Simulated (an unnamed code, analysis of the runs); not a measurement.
# linear Na chain: one bond drawn out, part 2 of 2

How fast does the current decay across a gap in a linear Na chain?

unnamed code; DFT revPBE, plane waves, PAW; relaxation of a chain's period (the session's first sound run).

So far, conductance of the junction (G₀): step 4 (transmission, stretch of the bond -0.2 Å) 0.997; step 5 (stretch of the bond 0.3 Å) 0.991; step 7 (stretch of the bond 0.7 Å) 0.946.

### 8. Transmission, stretch of the bond 1.2 Å

The bond is now opened by 1.2 Å, the other bonds kept.

The cell differs from the one that the last finished run ended in (c 41.930 → 42.430 Å).

Contents of input.yaml:

```yaml
crystal:
  lattice:
    - [7.5, 0.0, 0.0]
    - [0.0, 7.5, 0.0]
    - [0.0, 0.0, 42.4299294594]
  atoms:
    - { symbol: Na, position: [0.5, 0.5, 0.0] }
    - { symbol: Na, position: [0.5, 0.5, 0.080976506] }
    - { symbol: Na, position: [0.5, 0.5, 0.161953013] }
    - { symbol: Na, position: [0.5, 0.5, 0.242929519] }
    - { symbol: Na, position: [0.5, 0.5, 0.323906026] }
    - { symbol: Na, position: [0.5, 0.5, 0.404882532] }
    - { symbol: Na, position: [0.5, 0.5, 0.514140962] }
    - { symbol: Na, position: [0.5, 0.5, 0.595117468] }
    - { symbol: Na, position: [0.5, 0.5, 0.676093974] }
    - { symbol: Na, position: [0.5, 0.5, 0.757070481] }
    - { symbol: Na, position: [0.5, 0.5, 0.838046987] }
    - { symbol: Na, position: [0.5, 0.5, 0.919023494] }
kpoints:
  mp_grid: { grid: [1, 1, 3] }
scf:
  occupations: { method: fermi_dirac, width: 0.05 }
hamiltonian:
  xc: revpbe
output:
  transmission:
    e_range: [-2, 2]
    de: 0.035
    kmesh: [1, 1]
    reduced_basis: true
    leads: [[11, 0]]
  dos: { projected: true, e_range: [-4, 3] }
  write_potential: true
  write_density: true
  volumetric_format: npy
```

Run with:

```bash
$ dft run input.yaml --threads 4 --pin off --max-ram 8192MiB --backend cpu --events-out ev --progress --plain --runs-dir out
```

Wall time 24 s (4 threads of Arm Neoverse V1, shared host); peak memory 2 GiB.

Table of transmission, one spin by energy, zero at the Fermi level:

| energy (eV) | transmission, one spin |
| --- | --- |
| -2.000 | 0 |
| -1.895 | 0 |
| -1.790 | 0 |
| -1.685 | 0 |
| -1.615 | 0 |
| -1.510 | 0 |
| -1.405 | 0 |
| -1.300 | 0 |
| -1.195 | 0 |
| -1.090 | 0 |
| -0.985 | 0 |
| -0.915 | 0 |
| -0.810 | 0 |
| -0.705 | 0.255 |
| -0.600 | 0.429 |
| -0.495 | 0.556 |
| -0.390 | 0.634 |
| -0.285 | 0.701 |
| -0.215 | 0.749 |
| -0.110 | 0.807 |
| -0.005 | 0.830 |
| 0.100 | 0.822 |
| 0.205 | 0.804 |
| 0.310 | 0.798 |
| 0.415 | 0.810 |
| 0.485 | 0.825 |
| 0.590 | 0.853 |
| 0.695 | 0.879 |
| 0.800 | 0.900 |
| 0.905 | 0.918 |
| 1.010 | 0.934 |
| 1.115 | 0.951 |
| 1.185 | 0.962 |
| 1.290 | 0.978 |
| 1.395 | 0.990 |
| 1.500 | 0.998 |
| 1.570 | 1.000 |
| 1.605 | 1.000 |
| 1.710 | 0.991 |
| 1.815 | 0.954 |
| 1.885 | 0.887 |

The conductance is 0.827 G₀, with 1 channel a spin open in the lead. The conductance is 0.87 times that of the last run that gave one. The lead's Hamiltonian steps by 2.4 meV, which the program lets pass, though it counts in the error estimate.

### 9. Transmission between the leads, stretch of the bond 1.8 Å

The bond is now opened by 1.8 Å, the other bonds kept.

The cell differs from the one that the last finished run ended in (c 42.430 → 43.030 Å).

Contents of input.yaml:

```yaml
crystal:
  lattice:
    - [7.5, 0.0, 0.0]
    - [0.0, 7.5, 0.0]
    - [0.0, 0.0, 43.0299294594]
  atoms:
    - { symbol: Na, position: [0.5, 0.5, 0.0] }
    - { symbol: Na, position: [0.5, 0.5, 0.079847388] }
    - { symbol: Na, position: [0.5, 0.5, 0.159694775] }
    - { symbol: Na, position: [0.5, 0.5, 0.239542163] }
    - { symbol: Na, position: [0.5, 0.5, 0.31938955] }
    - { symbol: Na, position: [0.5, 0.5, 0.399236938] }
    - { symbol: Na, position: [0.5, 0.5, 0.520915675] }
    - { symbol: Na, position: [0.5, 0.5, 0.600763062] }
    - { symbol: Na, position: [0.5, 0.5, 0.68061045] }
    - { symbol: Na, position: [0.5, 0.5, 0.760457837] }
    - { symbol: Na, position: [0.5, 0.5, 0.840305225] }
    - { symbol: Na, position: [0.5, 0.5, 0.920152612] }
kpoints:
  mp_grid: { grid: [1, 1, 3] }
scf:
  occupations: { method: fermi_dirac, width: 0.05 }
hamiltonian:
  xc: revpbe
output:
  transmission:
    e_range: [-2, 2]
    de: 0.035
    kmesh: [1, 1]
    reduced_basis: true
    leads: [[11, 0]]
  dos: { projected: true, e_range: [-4, 3] }
  write_potential: true
  write_density: true
  volumetric_format: npy
  elf: true
```

The job ended after 29 s (4 threads; peak memory 2 GiB).

Transmission, one spin against energy, zero at the Fermi level:

| energy (eV) | transmission, one spin |
| --- | --- |
| -2.00 | 0 |
| -1.90 | 0 |
| -1.79 | 0 |
| -1.69 | 0 |
| -1.58 | 0 |
| -1.48 | 0 |
| -1.37 | 0 |
| -1.23 | 0 |
| -1.12 | 0 |
| -1.02 | 0 |
| -0.92 | 0 |
| -0.81 | 0 |
| -0.70 | 0.100 |
| -0.60 | 0.197 |
| -0.49 | 0.292 |
| -0.39 | 0.363 |
| -0.28 | 0.433 |
| -0.18 | 0.523 |
| -0.07 | 0.596 |
| -0.01 | 0.613 |
| 0.07 | 0.607 |
| 0.17 | 0.579 |
| 0.28 | 0.561 |
| 0.38 | 0.572 |
| 0.48 | 0.607 |
| 0.59 | 0.654 |
| 0.69 | 0.701 |
| 0.80 | 0.741 |
| 0.91 | 0.778 |
| 1.01 | 0.815 |
| 1.11 | 0.854 |
| 1.22 | 0.894 |
| 1.36 | 0.943 |
| 1.47 | 0.972 |
| 1.57 | 0.993 |
| 1.68 | 1.000 |
| 1.78 | 0.976 |
| 1.89 | 0.863 |
| 1.99 | 0.391 |

The conductance is 0.608 G₀, with 1 channel a spin open in the lead. The conductance is 0.74 times that of the last run that gave one. The lead's Hamiltonian steps by 3.3 meV, which the program lets pass, though it counts in the error estimate.

### 10. Conductance and thermopower from T(E)

This step: Landauer integrals over the computed T(E), interpolated linearly between its energies (analysis of the runs above).

This step gave:

```
conductance at 300 K, interpolated from T(E) : 0.6080 G₀
thermopower at 300 K                         : -0.8749 μV/K
Lorenz number over L0                        : 0.9755
```

T(E) held rigid; rough near sharp steps of T(E). The conductance at 300 K by shift of the leads' level:

| shift of the leads' level (eV) | conductance at 300 K (G₀) |
| --- | --- |
| -0.85 | 0.00455 |
| -0.75 | 0.0585 |
| -0.60 | 0.198 |
| -0.50 | 0.285 |
| -0.35 | 0.389 |
| -0.25 | 0.463 |
| -0.15 | 0.545 |
| 0.00 | 0.608 |
| 0.10 | 0.597 |
| 0.20 | 0.573 |
| 0.35 | 0.569 |
| 0.45 | 0.595 |
| 0.60 | 0.658 |
| 0.70 | 0.702 |
| 0.80 | 0.741 |
| 0.95 | 0.794 |
| 1.05 | 0.830 |
| 1.15 | 0.867 |
| 1.30 | 0.923 |
| 1.40 | 0.954 |
| 1.55 | 0.988 |
| 1.65 | 0.997 |

T(E) held rigid; rough near sharp steps of T(E). Table of thermopower at 300 K by shift of the leads' level:

shift of the leads' level (eV), thermopower at 300 K (μV/K) and a bar from the least value:
```
    -0.85       -317 
    -0.75       -105 ####################
    -0.70        -65 ########################
    -0.60        -34 ###########################
    -0.50        -21 ############################
    -0.40        -14 ############################
    -0.35        -13 #############################
    -0.25        -13 #############################
    -0.15        -10 #############################
    -0.05         -4 #############################
     0.00         -1 ##############################
     0.10          3 ##############################
     0.20          2 ##############################
     0.25          1 ##############################
     0.35         -2 ##############################
     0.45         -4 #############################
     0.55         -5 #############################
     0.60         -5 #############################
     0.70         -4 #############################
     0.80         -4 #############################
     0.85         -3 #############################
     0.95         -3 #############################
     1.05         -3 #############################
     1.15         -3 #############################
     1.20         -3 #############################
     1.30         -3 #############################
     1.40         -2 ##############################
     1.50         -2 ##############################
     1.55         -1 ##############################
     1.65          0 ##############################
```

The two levels move by half the bias each and T(E) is held rigid. Current from the zero-bias T(E) against bias:

| bias (V) | current from the zero-bias T(E) (μA) |
| --- | --- |
| 0.000 | 0 |
| 0.100 | 4.70 |
| 0.200 | 9.31 |
| 0.300 | 13.8 |
| 0.400 | 18.1 |
| 0.500 | 22.1 |
| 0.600 | 26.0 |
| 0.700 | 29.8 |
| 0.800 | 33.5 |
| 0.900 | 37.1 |
| 1.000 | 40.6 |
| 1.100 | 44.0 |
| 1.200 | 47.4 |
| 1.300 | 50.7 |
| 1.400 | 53.8 |
| 1.500 | 56.9 |
| 1.600 | 59.9 |
| 1.700 | 62.8 |
| 1.800 | 65.8 |
| 1.900 | 68.9 |
| 2.000 | 72.0 |

The thermopower is -0.875 μV/K. The Lorenz ratio is 0.98, where the Wiedemann-Franz law gives 1. Moving the level by up to 0.1 eV either way gives -6.9 to 2.6 μV/K.

### 11. Transmission, stretch of the bond 2.5 Å

This step: DFT revPBE, plane waves, PAW; transmission of a junction in a chain (unnamed code).

The bond is now opened by 2.5 Å, the other bonds kept.

The cell differs from the one that the last finished run ended in (c 43.030 → 43.730 Å).

Contents of input.yaml:

```yaml
crystal:
  lattice:
    - [7.5, 0.0, 0.0]
    - [0.0, 7.5, 0.0]
    - [0.0, 0.0, 43.7299294594]
  atoms:
    - { symbol: Na, position: [0.5, 0.5, 0.0] }
    - { symbol: Na, position: [0.5, 0.5, 0.078569243] }
    - { symbol: Na, position: [0.5, 0.5, 0.157138486] }
    - { symbol: Na, position: [0.5, 0.5, 0.235707729] }
    - { symbol: Na, position: [0.5, 0.5, 0.314276972] }
    - { symbol: Na, position: [0.5, 0.5, 0.392846215] }
    - { symbol: Na, position: [0.5, 0.5, 0.528584542] }
    - { symbol: Na, position: [0.5, 0.5, 0.607153785] }
    - { symbol: Na, position: [0.5, 0.5, 0.685723028] }
    - { symbol: Na, position: [0.5, 0.5, 0.764292271] }
    - { symbol: Na, position: [0.5, 0.5, 0.842861514] }
    - { symbol: Na, position: [0.5, 0.5, 0.921430757] }
kpoints:
  mp_grid: { grid: [1, 1, 3] }
scf:
  occupations: { method: fermi_dirac, width: 0.05 }
hamiltonian:
  xc: revpbe
output:
  transmission:
    e_range: [-2, 2]
    de: 0.035
    kmesh: [1, 1]
    reduced_basis: true
    leads: [[11, 0]]
  dos: { projected: true, e_range: [-4, 3] }
  write_potential: true
  write_density: true
  volumetric_format: npy
```

Wall time 30 s (4 threads); peak memory 2 GiB; 1.8 min of CPU time.

Table of transmission, one spin by energy, zero at the Fermi level:

| energy (eV) | transmission, one spin |
| --- | --- |
| -2.000 | 0 |
| -1.895 | 0 |
| -1.790 | 0 |
| -1.685 | 0 |
| -1.615 | 0 |
| -1.510 | 0 |
| -1.405 | 0 |
| -1.300 | 0 |
| -1.195 | 0 |
| -1.090 | 0 |
| -0.985 | 0 |
| -0.915 | 0 |
| -0.810 | 0 |
| -0.705 | 0.0330 |
| -0.600 | 0.0705 |
| -0.495 | 0.114 |
| -0.390 | 0.151 |
| -0.285 | 0.192 |
| -0.215 | 0.232 |
| -0.110 | 0.300 |
| -0.005 | 0.332 |
| 0.100 | 0.318 |
| 0.205 | 0.295 |
| 0.310 | 0.289 |
| 0.415 | 0.308 |
| 0.485 | 0.332 |
| 0.590 | 0.378 |
| 0.695 | 0.428 |
| 0.800 | 0.477 |
| 0.905 | 0.525 |
| 1.010 | 0.578 |
| 1.115 | 0.640 |
| 1.185 | 0.685 |
| 1.290 | 0.757 |
| 1.395 | 0.827 |
| 1.500 | 0.893 |
| 1.605 | 0.950 |
| 1.710 | 0.992 |
| 1.745 | 0.999 |
| 1.815 | 0.988 |
| 1.885 | 0.911 |

The conductance is 0.328 G₀, with 1 channel a spin open in the lead. The conductance is 0.54 times that of the last run that gave one. The lead's Hamiltonian steps by 4.0 meV, which the program lets pass, though it counts in the error estimate.

### 12. Transmission between the leads, stretch of the bond 3.3 Å

The bond is now opened by 3.3 Å, the other bonds kept.

The cell differs from the one that the last finished run ended in (c 43.730 → 44.530 Å).

input.yaml, the sections that differ from step 11:

```yaml
crystal:
  lattice:
    - [7.5, 0.0, 0.0]
    - [0.0, 7.5, 0.0]
    - [0.0, 0.0, 44.5299294594]
  atoms:
    - { symbol: Na, position: [0.5, 0.5, 0.0] }
    - { symbol: Na, position: [0.5, 0.5, 0.077157712] }
    - { symbol: Na, position: [0.5, 0.5, 0.154315423] }
    - { symbol: Na, position: [0.5, 0.5, 0.231473135] }
    - { symbol: Na, position: [0.5, 0.5, 0.308630846] }
    - { symbol: Na, position: [0.5, 0.5, 0.385788558] }
    - { symbol: Na, position: [0.5, 0.5, 0.53705373] }
    - { symbol: Na, position: [0.5, 0.5, 0.614211442] }
    - { symbol: Na, position: [0.5, 0.5, 0.691369154] }
    - { symbol: Na, position: [0.5, 0.5, 0.768526865] }
    - { symbol: Na, position: [0.5, 0.5, 0.845684577] }
    - { symbol: Na, position: [0.5, 0.5, 0.922842288] }
# kpoints, scf, hamiltonian, output: as in step 11
```

Run time: 28 s. Hardware: 4 threads; peak memory 2.1 GiB.

The conductance is 0.117 G₀, with 1 channel a spin open in the lead. The conductance is 0.36 times that of the last run that gave one. The lead's Hamiltonian steps by 4.5 meV, which the program lets pass, though it counts in the error estimate.

### 13. The open system, stretch of the bond 4.2 Å

The bond is now opened by 4.2 Å, the other bonds kept.

The cell differs from the one that the last finished run ended in (c 44.530 → 45.430 Å).

input.yaml, the sections that differ from step 12:

```yaml
crystal:
  lattice:
    - [7.5, 0.0, 0.0]
    - [0.0, 7.5, 0.0]
    - [0.0, 0.0, 45.4299294594]
  atoms:
    - { symbol: Na, position: [0.5, 0.5, 0.0] }
    - { symbol: Na, position: [0.5, 0.5, 0.075629161] }
    - { symbol: Na, position: [0.5, 0.5, 0.151258322] }
    - { symbol: Na, position: [0.5, 0.5, 0.226887483] }
    - { symbol: Na, position: [0.5, 0.5, 0.302516644] }
    - { symbol: Na, position: [0.5, 0.5, 0.378145806] }
    - { symbol: Na, position: [0.5, 0.5, 0.546225033] }
    - { symbol: Na, position: [0.5, 0.5, 0.621854194] }
    - { symbol: Na, position: [0.5, 0.5, 0.697483356] }
    - { symbol: Na, position: [0.5, 0.5, 0.773112517] }
    - { symbol: Na, position: [0.5, 0.5, 0.848741678] }
    - { symbol: Na, position: [0.5, 0.5, 0.924370839] }
# kpoints, scf, hamiltonian, output: as in step 12
```

The job ended after 26 s (4 threads; peak memory 2.1 GiB; 95 s of CPU time).

Transmission, one spin against energy, zero at the Fermi level:

energy (eV), transmission, one spin and a bar:
```
   -2.000      0.000 
   -1.895      0.000 
   -1.790      0.000 
   -1.685      0.000 
   -1.615      0.000 
   -1.510      0.000 
   -1.405      0.000 
   -1.300      0.000 
   -1.195      0.000 
   -1.090      0.000 
   -0.985      0.000 
   -0.915      0.000 
   -0.810      0.000 
   -0.705      0.002 
   -0.600      0.004 
   -0.495      0.007 
   -0.390      0.011 
   -0.285      0.015 
   -0.215      0.019 #
   -0.110      0.028 #
   -0.005      0.034 #
    0.100      0.033 #
    0.205      0.031 #
    0.310      0.032 #
    0.415      0.036 #
    0.485      0.041 #
    0.590      0.052 ##
    0.695      0.066 ##
    0.800      0.083 ###
    0.905      0.103 ###
    1.010      0.128 ####
    1.115      0.164 #####
    1.185      0.195 ######
    1.290      0.255 ########
    1.395      0.333 ##########
    1.500      0.432 #############
    1.605      0.557 #################
    1.710      0.715 ######################
    1.815      0.898 ###########################
    1.885      0.993 ##############################
    1.920      0.993 ##############################
```

The conductance is 0.0331 G₀, with 1 channel a spin open in the lead. The conductance is 0.28 times that of the last run that gave one. The lead's Hamiltonian steps by 4.7 meV, which the program lets pass, though it counts in the error estimate.

### 14. The series together

Times are for 4 threads of Arm Neoverse V1, shared host. The runs compared:

| no. | stretch of the bond (Å) | conductance at 300 K (G₀) | time | memory (GiB) |
| --- | --- | --- | --- | --- |
| 1 | -0.2 | 0.9969 | 25 s | 1.9 |
| 2 | 0.3 | 0.9912 | 23 s | 1.9 |
| 3 | 0.7 | 0.9458 | 29 s | 2.0 |
| 4 | 1.2 | 0.8273 | 24 s | 2.0 |
| 5 | 1.8 | 0.6085 | 29 s | 2.0 |
| 6 | 2.5 | 0.3277 | 30 s | 2.0 |
| 7 | 3.3 | 0.1171 | 28 s | 2.1 |
| 8 | 4.2 | 0.03312 | 26 s | 2.1 |

The runs together. The transmission by energy, zero at the Fermi level:

| energy (eV) | -0.2 | 0.3 | 1.2 | 1.8 | 3.3 | 4.2 |
| --- | --- | --- | --- | --- | --- | --- |
| -2.000 | 0 | 0 | 0 | 0 | 0 | 0 |
| -1.790 | 0 | 0 | 0 | 0 | 0 | 0 |
| -1.615 | 0 | 0 | 0 | 0 | 0 | 0 |
| -1.405 | 0 | 0 | 0 | 0 | 0 | 0 |
| -1.195 | 0 | 0 | 0 | 0 | 0 | 0 |
| -0.985 | 0 | 0 | 0 | 0 | 0 | 0 |
| -0.810 | 0 | 0 | 0 | 0 | 2.4e-5 | 9.4e-6 |
| -0.600 | 0.977 | 0.942 | 0.429 | 0.197 | 0.0189 | 0.00423 |
| -0.390 | 0.990 | 0.975 | 0.634 | 0.363 | 0.0441 | 0.0106 |
| -0.215 | 0.995 | 0.985 | 0.749 | 0.492 | 0.0743 | 0.0192 |
| -0.005 | 0.997 | 0.991 | 0.830 | 0.613 | 0.119 | 0.0337 |
| 0.205 | 0.997 | 0.990 | 0.804 | 0.570 | 0.104 | 0.0309 |
| 0.415 | 0.997 | 0.990 | 0.810 | 0.581 | 0.114 | 0.0362 |
| 0.590 | 0.998 | 0.993 | 0.853 | 0.654 | 0.152 | 0.0523 |
| 0.800 | 0.999 | 0.996 | 0.900 | 0.741 | 0.215 | 0.0828 |
| 1.010 | 0.999 | 0.998 | 0.934 | 0.815 | 0.294 | 0.128 |
| 1.185 | 1.000 | 0.999 | 0.962 | 0.881 | 0.394 | 0.195 |
| 1.395 | 1 | 1.000 | 0.990 | 0.954 | 0.562 | 0.333 |
| 1.465 | 1.000 | 1.000 | 0.996 | 0.972 | 0.628 | 0.396 |
| 1.570 | 1.000 | 1.000 | 1.000 | 0.993 | 0.733 | 0.512 |
| 1.605 | 1.000 | 1.000 | 1.000 | 0.997 | 0.770 | 0.557 |
| 1.675 | 0.999 | 0.999 | 0.996 | 1.000 | 0.846 | 0.658 |
| 1.815 | 0.997 | 0.994 | 0.954 | 0.954 | 0.984 | 0.898 |

### 15. Fit

This step: exponential fit of the tunnelling conductance (analysis of the runs above).

A straight line through the logarithm tests for exponential decay.

The conductance of the junction by stretch of one bond:

| stretch of one bond (Å) | conductance of the junction (G₀) |
| --- | --- |
| 1.800 | 0.608 |
| 2.500 | 0.328 |
| 3.300 | 0.117 |
| 4.200 | 0.0331 |

Least-squares line through the logarithm of the conductance of the junction (ln values against stretch of one bond). The fit:

| slope | intercept | r.m.s. residual | points |
| --- | --- | --- | --- |
| -1.226 | 1.827 | 0.1017 | 4 |

By hand, from the two widest gaps: β = ln(0.117 / 0.0331) / 0.9 Å = 1.40 per Å. With G ∝ exp(−2κd), κ = 0.701 Å⁻¹, and a flat barrier of ħ²κ²/2m = 3.81 eV·Å² × κ² = 1.87 eV would give it.

### 16. What came out

| Quantity | Value |
| --- | --- |
| conductance, bond stretched by -0.2 Å | 0.997 G₀ |
| conductance, bond stretched by 0.3 Å | 0.991 G₀ |
| conductance, bond stretched by 0.7 Å | 0.946 G₀ |
| conductance, bond stretched by 1.2 Å | 0.827 G₀ |
| conductance, bond stretched by 1.8 Å | 0.608 G₀ |
| conductance, bond stretched by 2.5 Å | 0.328 G₀ |
| conductance, bond stretched by 3.3 Å | 0.117 G₀ |
| conductance, bond stretched by 4.2 Å | 0.0331 G₀ |
| mean slope of −ln G over the 4 widest gaps | 1.23 per Å, one decade in 1.88 Å |

What this shows: The conductance falls from 0.997 G₀ to 0.0331 G₀ as the bond goes from -0.2 to 4.2 Å of stretch. The fit over the 4 widest gaps begins near contact or bends, so its slope of 1.23 per Å is a mean and no vacuum decay constant. The other bonds were kept at the relaxed length, so the jump to contact of a real chain is absent. Transport is coherent and elastic here: the atoms are frozen, so scattering by vibrations plays no part. The lead's cell of one atom keeps the chain straight and evenly spaced; a zigzag or dimerised form may lie lower.

[Logs are printed without paths, hosts, clocks, repeated set-up lines and the standing remarks that a program may print on its own settings, such as how far it seeks lower states.]

[Hosts, paths, dates, database ids (printed as entryN), source tags and the programs' standing remarks are cut or masked in the printed files.]
